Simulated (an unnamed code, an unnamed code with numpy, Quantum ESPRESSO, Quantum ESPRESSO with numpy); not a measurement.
# Mg2SO (invented, alpha-NaFeO2 type): band edges in two programs

Wanted: the same band-edge quantities of Mg2SO (invented, alpha-NaFeO2 type) from two programs at one cell.

Program: Quantum ESPRESSO 7.5 and the unnamed code. Level of theory: DFT PBE, scalar-relativistic, plane waves, GBRV ultrasoft pseudopotentials, in the first sound run; inputs show where later runs differ. Results are calculated unless marked as measured.

Most raw output is cut from this account.

## Step 1: Set-up

It takes space group R-3m (No. 166, trigonal). Conventional cell: a = 3.365 Å, b = 3.365 Å, c = 16.636 Å, α = 90.00°, β = 90.00°, γ = 120.00°. Nearest to O lie 6 Mg at 2.28 Å. S has 6 Mg at 2.50 Å nearest. Mg has 3 O at 2.28 Å and 3 S at 2.50 Å nearest. Farther neighbours and most contacts between anions are not listed.

## Step 2: Ground state, Quantum ESPRESSO

The self-consistent density of the unstrained cell, on which its band runs build.

File scf.in:

```
&control
   calculation = 'scf'
   prefix = 'x'
   outdir = './tmp'
   pseudo_dir = './pseudo'
   tprnfor = .true.
   tstress = .true.
/
&system
   ibrav = 0
   nat = 4
   ntyp = 3
   ecutwfc = 45.0
   ecutrho = 270.0
   occupations = 'fixed'
   nbnd = 18
/
&electrons
   conv_thr = 1.0d-12
   mixing_beta = 0.7
   electron_maxstep = 100
/
ATOMIC_SPECIES
 O      15.9990  O.upf
 S      32.0600  S.upf
 Mg     24.3050  Mg.upf
CELL_PARAMETERS angstrom
     1.682589007    0.971443216    5.545207388
    -1.682589007    0.971443216    5.545207388
     0.000000000   -1.942886432    5.545207388
ATOMIC_POSITIONS crystal
 O      0.000000000   0.000000000   0.000000000
 S      0.500000000   0.500000000   0.500000000
 Mg     0.261461713   0.261461713   0.261461713
 Mg     0.738538287   0.738538287   0.738538287
K_POINTS automatic
 9 9 9 0 0 0
```

The run is started by

```sh
$ OMP_NUM_THREADS=1 mpirun -n 4 pw.x -nk 4 -in scf.in > scf.out
```

This step gave:

```
free energy                  : -4182.9504 eV
energy per atom              : -1045.7376 eV
volume per atom              : 13.60 Å³
pressure                     : -0.04300 GPa
gap on the ground-state mesh : 0.9661 eV
```

At this level the gap is 0.97 eV on the k-mesh of the self-consistent run, which can miss the band edges.

## Step 3: Bands over the whole zone, Quantum ESPRESSO

A mesh of 12×12×12 points at fixed density shows where the extrema lie and feeds the interpolation.

nscf.in, as its differences from scf.in of step 2:

```diff
@@ -1,3 +1,4 @@
 &control
-   calculation = 'scf'
+  verbosity = 'high'
+   calculation = 'nscf'
    prefix = 'x'
@@ -5,6 +6,5 @@
    pseudo_dir = './pseudo'
-   tprnfor = .true.
-   tstress = .true.
 /
 &system
+  nbnd = 26
    ibrav = 0
@@ -15,5 +15,6 @@
    occupations = 'fixed'
-   nbnd = 18
 /
 &electrons
+  diago_full_acc = .true.
+  diago_thr_init = 1.0d-9
    conv_thr = 1.0d-12
@@ -36,2 +37,2 @@
 K_POINTS automatic
- 9 9 9 0 0 0
+ 12 12 12 0 0 0
```

The run is started by

```sh
$ OMP_NUM_THREADS=1 mpirun -n 4 pw.x -nk 4 -in nscf.in > nscf.out
```

Numbers from this step:

| Quantity | Value |
| --- | --- |
| gap on the band mesh | 0.9662 eV |

## Step 4: Effective masses, Quantum ESPRESSO

Central differences along 13 directions give the curvature at each extremum. Two step lengths are used, which the caption names.

bands.in, as its differences from nscf.in of step 3:

```diff
@@ -2,3 +2,3 @@
   verbosity = 'high'
-   calculation = 'nscf'
+   calculation = 'bands'
    prefix = 'x'
@@ -36,3 +36,12 @@
  Mg     0.738538287   0.738538287   0.738538287
-K_POINTS automatic
- 12 12 12 0 0 0
+K_POINTS crystal
+ 106
+   0.000000000  0.000000000  0.000000000 1
+   0.002142339 -0.002142339  0.000000000 1
+   0.001236880  0.001236880 -0.002473760 1
+   0.007060377  0.007060377  0.007060377 1
+   0.002389469 -0.000640256 -0.001749212 1
+   0.000640256 -0.002389469  0.001749212 1
+   0.006507303  0.003477578  0.004992441 1
+  -0.003477578 -0.006507303 -0.004992441 1
+      [... 98 more points cut here ...]
```

The run is started by

```sh
$ OMP_NUM_THREADS=1 mpirun -n 4 pw.x -nk 4 -in bands.in > bands.out
```

This step gave:

| Item | Value |
| --- | --- |
| gap | 0.9662 eV |
| least direct gap at the extrema | 0.9662 eV |

Principal masses from central differences at 0.008 and 0.03 1/Å; none where several bands meet, where no mass tensor could be fitted or where the gap at the point is too small for a parabola; 0.04 and 0.08 1/Å away from Γ, extrapolated to zero step, since the plane-wave count jumps with k. Band extrema:

| band | point | k1 | k2 | k3 | valleys in the zone | degeneracy | E - E_VBM (eV) | direct gap there (eV) | m1 (m_e) | m2 (m_e) | m3 (m_e) | DOS mass of one valley (m_e) | conductivity mass (m_e) | non-parabolicity (1/eV) |
| --- | --- | --- | --- | --- | --- | --- | --- | --- | --- | --- | --- | --- | --- | --- |
| conduction | Γ | 0 | 0 | 0 | 1 | 1 | 0.9662 | 0.9662 | 0.212 | 0.304 | 0.304 | 0.27 | 0.266 | - |
| valence | Γ | 0 | 0 | 0 | 1 | 2 | 0 | 0.9662 | - | - | - | - | - | - |

Cartesian directions of the cell. Directional masses, by row:

| band | point | branch from the edge | offset from the edge (eV) | m along 100 (m_e) | m along 010 (m_e) | m along 001 (m_e) | m along 110 (m_e) | m along 101 (m_e) | m along 011 (m_e) | m along 111 (m_e) |
| --- | --- | --- | --- | --- | --- | --- | --- | --- | --- | --- |
| conduction | Γ | 1 | 0 | 0.304 | 0.304 | 0.212 | 0.304 | 0.25 | 0.25 | 0.265 |
| valence | Γ | 1 | 0 | 1.12 | 1.12 | 9.63 | 1.12 | 2.02 | 2.37 | 1.48 |
| valence | Γ | 2 | 0 | 0.199 | 0.199 | 9.63 | 0.199 | 0.39 | 0.38 | 0.3 |

The refined gap is 0.966 eV, within a few meV of the value on the ground-state mesh.

## Step 5: Transport from the interpolated bands, Quantum ESPRESSO

The bands are interpolated by star functions and summed on a fine mesh. With rigid bands and one relaxation time τ, the Seebeck coefficient is free of τ and the conductivities scale with it.

This step: DFT PBE, scalar-relativistic, plane waves, GBRV ultrasoft pseudopotentials (Quantum ESPRESSO with numpy post-processing).

This step gave:

- hole density-of-states mass at 300 K: 3.05 m_e, all valleys
- electron density-of-states mass at 300 K: 0.274 m_e, all valleys; rough where light
- gap used: 0.9662 eV

Mean of the diagonal. Table of Seebeck coefficient by n-type doping:

| n-type doping (cm^-3) | 300 K (μV/K) | 600 K (μV/K) | 900 K (μV/K) |
| --- | --- | --- | --- |
| 1.0e17 | -523 | -615 | -347 |
| 1.0e18 | -327 | -420 | -450 |
| 3.0e18 | -237 | -327 | -379 |
| 1.0e19 | - | -229 | -281 |
| 3.0e19 | -84.2 | -149 | -196 |
| 1.0e20 | -41.6 | -81.3 | -116 |
| 3.0e20 | -21.2 | -43.6 | -64.8 |
| 1.0e21 | -11 | -22.4 | - |

Mean of the diagonal. Seebeck coefficient against p-type doping:

| p-type doping (cm^-3) | 300 K (μV/K) | 600 K (μV/K) | 900 K (μV/K) |
| --- | --- | --- | --- |
| 1.0e17 | 815 | 653 | -193 |
| 1.0e18 | 616 | 681 | 204 |
| 3.0e18 | 522 | 589 | 348 |
| 1.0e19 | 418 | 486 | 472 |
| 3.0e19 | 324 | 392 | 423 |
| 1.0e20 | 223 | 288 | 326 |
| 3.0e20 | 134 | 195 | 233 |
| 1.0e21 | 54.1 | 100 | 134 |

The hot, lightly doped rows show conduction by both carriers. Its onset is set by the gap, which a semilocal level does not get right.

Settings: bands on 12×12×12 points, 1090 star functions (5 a point), sums on 81×81×81; no shift of the gap.

## Step 6: Deformation potentials, Quantum ESPRESSO

Levels of different cells share no zero. Differences between bands need none; single edges are taken against the potential at the nuclei and a deep semicore band.

This step gave:

- modulus for uniform scaling (Voigt): 98 GPa
- conduction volume potential: -1.569 eV, from the deepest semicore band
- valence volume potential: 0.188 eV, from the deepest semicore band
- longitudinal constants: 165.2, 165.2, 205.5 GPa, along x, y and z of the run's Cartesian frame, ions relaxed
- effective acoustic potentials: 1.68, 6.45 eV, electrons and holes, as the scattering model takes them: the volume part, with a shear part where a uniaxial potential or b and d were obtained; below cubic symmetry the r.m.s. over the strain directions that were run, each counted once
- bulk modulus: 98 GPa
- volume deformation potential of the gap: -1.758 eV, dE_gap/dlnV
- pressure coefficient of the gap: 16.8 meV/GPa

Central differences at +-0.01; hydro per unit volume strain; mean over a degenerate set; potential at the nuclei: smooth potential under a Gaussian of 0.2 Å, mean over atoms; neither reference gives absolute potentials. Deformation, by row:

| strain | band | point | kx (Å⁻¹) | ky (Å⁻¹) | kz (Å⁻¹) | dE/d(strain), from the electrostatic potential at the nuclei (eV) | the same from the deepest semicore band (eV) | lowest branch less the mean (eV) | highest branch less the mean (eV) |
| --- | --- | --- | --- | --- | --- | --- | --- | --- | --- |
| hydro | conduction | Γ | 0 | 0 | 0 | -2.755 | -1.569 | - | - |
| hydro | valence | Γ | 0 | 0 | 0 | -0.997 | 0.188 | 0 | 0 |
| xx | conduction | Γ | 0 | 0 | 0 | -2.548 | -1.368 | - | - |
| xx | valence | Γ | 0 | 0 | 0 | -4.518 | -3.337 | -4.537 | 4.537 |
| zz | conduction | Γ | 0 | 0 | 0 | -3.125 | -1.935 | - | - |
| zz | valence | Γ | 0 | 0 | 0 | 5.983 | 7.173 | 0 | 0 |

One per cent more volume, by uniform scaling, moves the gap of 0.97 eV by -18 meV.

## Step 7: Zone-centre phonons and dielectric response, Quantum ESPRESSO

Polar scattering is set by the two dielectric constants and the longitudinal optical modes, which linear response at the zone centre gives.

This step: DFT PBE, scalar-relativistic, plane waves, GBRV ultrasoft pseudopotentials (Quantum ESPRESSO 7.5).

File ph.in:

```
phonons
&inputph
   prefix = 'x'
   outdir = './tmp'
   fildyn = 'g.dyn'
   tr2_ph = 1.0d-16
   epsil = .true.
/
0.000000000 0.000000000 0.000000000
```

scf.in is that of step 2.

The run is started by

```sh
$ OMP_NUM_THREADS=1 mpirun -n 4 ph.x -nk 4 -in ph.in > ph.out
```

ε∞:

```
4.78 0.00 0.00
0.00 4.78 0.00
0.00 0.00 4.60
```

Born charge (rows field, columns displacement), before the sum rule (e), principal values of the symmetric part by kind of site:

| atom | atoms with these values | low | middle | high | mean |
| --- | --- | --- | --- | --- | --- |
| O1 | 1 | -2.55 | -2.25 | -2.25 | -2.35 |
| S2 | 1 | -2.03 | -2.03 | -1.95 | -2.00 |
| Mg3 | 2 | 2.13 | 2.13 | 2.25 | 2.17 |

In full for Mg3:

```
2.13 0.00 0.00
0.00 2.13 0.00
0.00 0.00 2.25
```

Normalised displacements of the dynamical-matrix file; no sum rule. Modes at Γ, with each element's share of the kinetic energy (negative means imaginary):

| mode | frequency (cm⁻¹) | symmetry | O % | S % | Mg % |
| --- | --- | --- | --- | --- | --- |
| 1 | -8.1 | E_u L_3' I | 17 | 33 | 50 |
| 2 | -8.1 | E_u L_3' I | 17 | 33 | 50 |
| 3 | -5.2 | A_2u L_2' I | 17 | 33 | 50 |
| 4 | 165.5 | E_u L_3' I | 83 | 6 | 11 |
| 5 | 165.5 | E_u L_3' I | 83 | 6 | 11 |
| 6 | 207.0 | E_g L_3 R | 0 | 0 | 100 |
| 7 | 207.0 | E_g L_3 R | 0 | 0 | 100 |
| 8 | 264.8 | E_u L_3' I | 0 | 61 | 39 |
| 9 | 264.8 | E_u L_3' I | 0 | 61 | 39 |
| 10 | 273.0 | A_2u L_2' I | 28 | 23 | 49 |
| 11 | 389.1 | A_2u L_2' I | 55 | 43 | 1 |
| 12 | 422.9 | A_1g L_1 R | 0 | 0 | 100 |

Displacements in mode 5 (165.5 cm⁻¹), the largest set to 1:
```
O1   0.00  1.00  0.00
S2   0.00 -0.19  0.00
Mg3  0.00 -0.20  0.00
Mg4  0.00 -0.20  0.00
```

Displacements in mode 9 (264.8 cm⁻¹), the largest set to 1:
```
O1   0.00  0.03  0.00
S2   0.00 -1.00  0.00
Mg3  0.00  0.65  0.00
Mg4  0.00  0.65  0.00
```

The three lowest modes stand at up to 8 cm⁻¹ in size, where pure translations would give zero.

## Step 8: Modes, infrared intensities and the static constant, Quantum ESPRESSO

The dynamical matrix is diagonalised with the sum rule, and the modes' dipoles give the ionic part of the static constant.

File dynmat.in:

```
&input
   fildyn = 'g.dyn'
   asr = 'simple'
   fileig = 'dynmat.eig'
   lperm = .true.
/
```

The run is started by

```sh
$ dynmat.x -in dynmat.in > dynmat.out
```

Unit eigenvectors of the mass-weighted matrix after the sum rule; no LO-TO term. The modes at Γ (shares of kinetic energy by element, %):

| mode | frequency (cm⁻¹) | symmetry | O % | S % | Mg % |
| --- | --- | --- | --- | --- | --- |
| 1 | 0.0 | E_u L_3' I | 17 | 33 | 50 |
| 2 | 0.0 | E_u L_3' I | 17 | 33 | 50 |
| 3 | 0.0 | A_2u L_2' I | 17 | 33 | 50 |
| 4 | 165.6 | E_u L_3' I | 83 | 6 | 11 |
| 5 | 165.6 | E_u L_3' I | 83 | 6 | 11 |
| 6 | 207.2 | E_g L_3 R | 0 | 0 | 100 |
| 7 | 207.2 | E_g L_3 R | 0 | 0 | 100 |
| 8 | 264.9 | E_u L_3' I | 0 | 61 | 39 |
| 9 | 264.9 | E_u L_3' I | 0 | 61 | 39 |
| 10 | 273.0 | A_2u L_2' I | 28 | 23 | 49 |
| 11 | 389.1 | A_2u L_2' I | 55 | 43 | 1 |
| 12 | 423.0 | A_1g L_1 R | 0 | 0 | 100 |

Each mode apart, no LO-TO term. Infrared lines, with heights relative to the strongest:

| position (cm⁻¹) | lines merged | label | IR intensity, relative |
| --- | --- | --- | --- |
| 166 | 2 | E_u L_3' I | 86 |
| 207 | 2 | E_g L_3 R | 0.0 |
| 265 | 2 | E_u L_3' I | 94 |
| 273 | 1 | A_2u L_2' I | 100 |
| 389 | 1 | A_2u L_2' I | 3.5 |
| 423 | 1 | A_1g L_1 R | 0.0 |

ε₀ (ions relaxed, fixed cell):

```
23.21  0.00  0.00
 0.00 23.21  0.00
 0.00  0.00 15.84
```

The highest mode in this list at Γ, 423.0 cm⁻¹, is mostly motion of Mg (100 % of the kinetic energy). The strongest infrared line lies at 273 cm⁻¹ (A_2u L_2' I), followed by 265 (E_u L_3' I) and 166 (E_u L_3' I).

## Step 9: Bands over the whole zone, the unnamed code

This step: DFT PBE, scalar-relativistic, plane waves, PAW; PAW set soft_1 (unnamed code).

File input.yaml:

```yaml
crystal:
  lattice:
    - [1.6825890069, 0.9714432161, 5.545207388]
    - [-1.6825890069, 0.9714432161, 5.545207388]
    - [0.0, -1.9428864321, 5.545207388]
  atoms:
    - { symbol: O, position: [0.0, 0.0, 0.0] }
    - { symbol: S, position: [0.5, 0.5, 0.5] }
    - { symbol: Mg, position: [0.2614714437, 0.2614714437, 0.2614714437] }
    - { symbol: Mg, position: [0.7385285563, 0.7385285563, 0.7385285563] }
kpoints:
  mp_grid: { grid: [9, 9, 9] }
  band_path:
    path:
      - [[0.0, 0.0, 0.0], [0.5, 0.5, 0.5], [0.81287322, 0.18712678, 0.5]]
      - [[0.5, -0.18712678, 0.18712678], [0.5, 0.0, 0.0], [0.0, 0.0, 0.0], [0.34356339, -0.34356339, 0.0]]
      - [[0.65643661, 0.0, 0.34356339], [0.5, 0.0, 0.5], [0.0, 0.0, 0.0]]
    npoints: 8
hamiltonian:
  xc: pbe
  pseudopotentials: { kind: paw, paw: { folder: soft_1 } }
scf:
  occupations: { method: gaussian, width: 0.01 }
  n_extra_bands: 10
output:
  eigenvalues: true
  boltztrap: { nscf_kmesh: [12, 12, 12] }
checkpoint:
  read: start.run
  write: ck
  compress: false
  write_wavefunctions: false
  write_every: 100000
```

The run is started by

```sh
$ dft run input.yaml --threads 4 --pin off --max-ram 9216MiB --backend cpu --events-out ev --progress --plain --runs-dir out
```

The job ended after 5.3 s (4 threads; peak memory 0.38 GiB).

Numbers from this step:

```
free energy                         : -5321.9808 eV
energy per atom                     : -1330.4952 eV
volume per atom                     : 13.60 Å³/atom
gap on the ground-state mesh        : 0.9532 eV
direct gap on the ground-state mesh : 0.9532 eV
```

The electronic bands at the labelled points (eV, zero at the Fermi level of the run; v1 is the highest filled band, c1 the lowest empty one):

| point | v4 | v3 | v2 | v1 | c1 | c2 | c3 |
| --- | --- | --- | --- | --- | --- | --- | --- |
| Γ | -3.36 | -2.07 | -0.48 | -0.48 | 0.48 | 5.39 | 7.79 |
| halfway | -3.35 | -3.07 | -0.50 | -0.50 | 1.46 | 5.47 | 6.92 |
| T | -3.34 | -3.34 | -0.53 | -0.53 | 2.45 | 5.51 | 5.66 |
| halfway | -3.81 | -3.30 | -2.81 | -1.66 | 3.92 | 5.16 | 5.98 |
| H2 | -4.73 | -4.13 | -3.21 | -2.77 | 3.96 | 5.08 | 5.17 |
| jump to H0 | -4.73 | -4.13 | -3.21 | -2.77 | 3.96 | 5.08 | 5.17 |
| halfway | -4.59 | -4.21 | -3.17 | -2.82 | 4.46 | 5.62 | 5.68 |
| L | -4.03 | -3.82 | -3.65 | -1.74 | 3.94 | 4.91 | 4.94 |
| halfway | -3.60 | -3.38 | -2.47 | -1.18 | 2.60 | 5.23 | 6.04 |
| Γ | -3.36 | -2.07 | -0.48 | -0.48 | 0.48 | 5.39 | 7.79 |
| halfway | -3.90 | -3.79 | -2.60 | -1.73 | 3.06 | 5.18 | 7.00 |
| S0 | -4.98 | -4.13 | -3.24 | -2.79 | 4.06 | 5.05 | 5.20 |
| jump to S2 | -4.98 | -4.13 | -3.24 | -2.79 | 4.06 | 5.05 | 5.20 |
| halfway | -4.38 | -3.35 | -2.68 | -2.52 | 2.96 | 4.47 | 5.83 |
| F | -3.88 | -3.44 | -2.40 | -1.61 | 2.42 | 4.08 | 4.23 |
| halfway | -3.62 | -3.43 | -2.26 | -1.12 | 2.49 | 5.07 | 5.90 |
| Γ | -3.36 | -2.07 | -0.48 | -0.48 | 0.48 | 5.39 | 7.79 |

On this path the gap is direct, 0.95 eV, with the valence top at Γ and the conduction bottom at Γ.

## Step 10: Effective masses, the unnamed code

input.yaml, the sections that differ from step 9:

```yaml
kpoints:
  mp_grid: { grid: [9, 9, 9] }
output:
  eigenvalues: true
  eigenstates:
    kpoints:
      - [0.0, 0.0, 0.0]
      - [0.002142339, -0.002142339, 0.0]
      - [0.00123688, 0.00123688, -0.00247376]
      - [0.007060377, 0.007060377, 0.007060377]
      - [0.002389469, -0.000640256, -0.001749212]
      - [0.000640256, -0.002389469, 0.001749212]
      - [0.006507303, 0.003477578, 0.004992441]
      - [-0.003477578, -0.006507303, -0.004992441]
      [... 98 more points cut here ...]
# crystal, hamiltonian, scf, checkpoint: as in step 9
```

It took 4 s on 4 threads; peak memory 0.37 GiB.

This step gave:

| Property | Result |
| --- | --- |
| gap | 0.9532 eV |
| least direct gap at the extrema | 0.9532 eV |

Principal masses from central differences at 0.008 and 0.03 1/Å; none where several bands meet, where no mass tensor could be fitted or where the gap at the point is too small for a parabola. Band extrema:

| band | point | k1 | k2 | k3 | valleys in the zone | degeneracy | E - E_VBM (eV) | direct gap there (eV) | m1 (m_e) | m2 (m_e) | m3 (m_e) | DOS mass of one valley (m_e) | conductivity mass (m_e) | non-parabolicity (1/eV) |
| --- | --- | --- | --- | --- | --- | --- | --- | --- | --- | --- | --- | --- | --- | --- |
| conduction | Γ | 0 | 0 | 0 | 1 | 1 | 0.9532 | 0.9532 | 0.211 | 0.303 | 0.303 | 0.269 | 0.265 | - |
| valence | Γ | 0 | 0 | 0 | 1 | 2 | 0 | 0.9532 | - | - | - | - | - | - |

Cartesian directions of the cell. Directional masses, by row:

| band | point | branch from the edge | offset from the edge (eV) | m along 100 (m_e) | m along 010 (m_e) | m along 001 (m_e) | m along 110 (m_e) | m along 101 (m_e) | m along 011 (m_e) | m along 111 (m_e) |
| --- | --- | --- | --- | --- | --- | --- | --- | --- | --- | --- |
| conduction | Γ | 1 | 0 | 0.303 | 0.303 | 0.211 | 0.303 | 0.249 | 0.249 | 0.265 |
| valence | Γ | 1 | 0 | 1.12 | 1.12 | 9.66 | 1.12 | 2.02 | 2.36 | 1.48 |
| valence | Γ | 2 | 0 | 0.199 | 0.199 | 9.66 | 0.199 | 0.39 | 0.379 | 0.3 |

The refined gap is 0.953 eV, within a few meV of the value on the ground-state mesh.

## Step 11: Transport from the interpolated bands, the unnamed code

This step: DFT PBE, scalar-relativistic, plane waves, PAW; PAW set soft_1 (unnamed code with numpy post-processing).

Numbers from this step:

```
hole density-of-states mass at 300 K     : 3.06 m_e, all valleys
electron density-of-states mass at 300 K : 0.271 m_e, all valleys; rough where light
gap used                                 : 0.9532 eV
```

[end of part 1 of 2]

[Launcher and loader lines and one remark on files are left out of these logs.]

[Logs are printed without paths, hosts, clocks, repeated set-up lines and the standing remarks that a program may print on its own settings, such as how far it seeks lower states.]

[Hosts, paths, dates, database ids (printed as entryN), source tags and the programs' standing remarks are cut or masked in the printed files.]
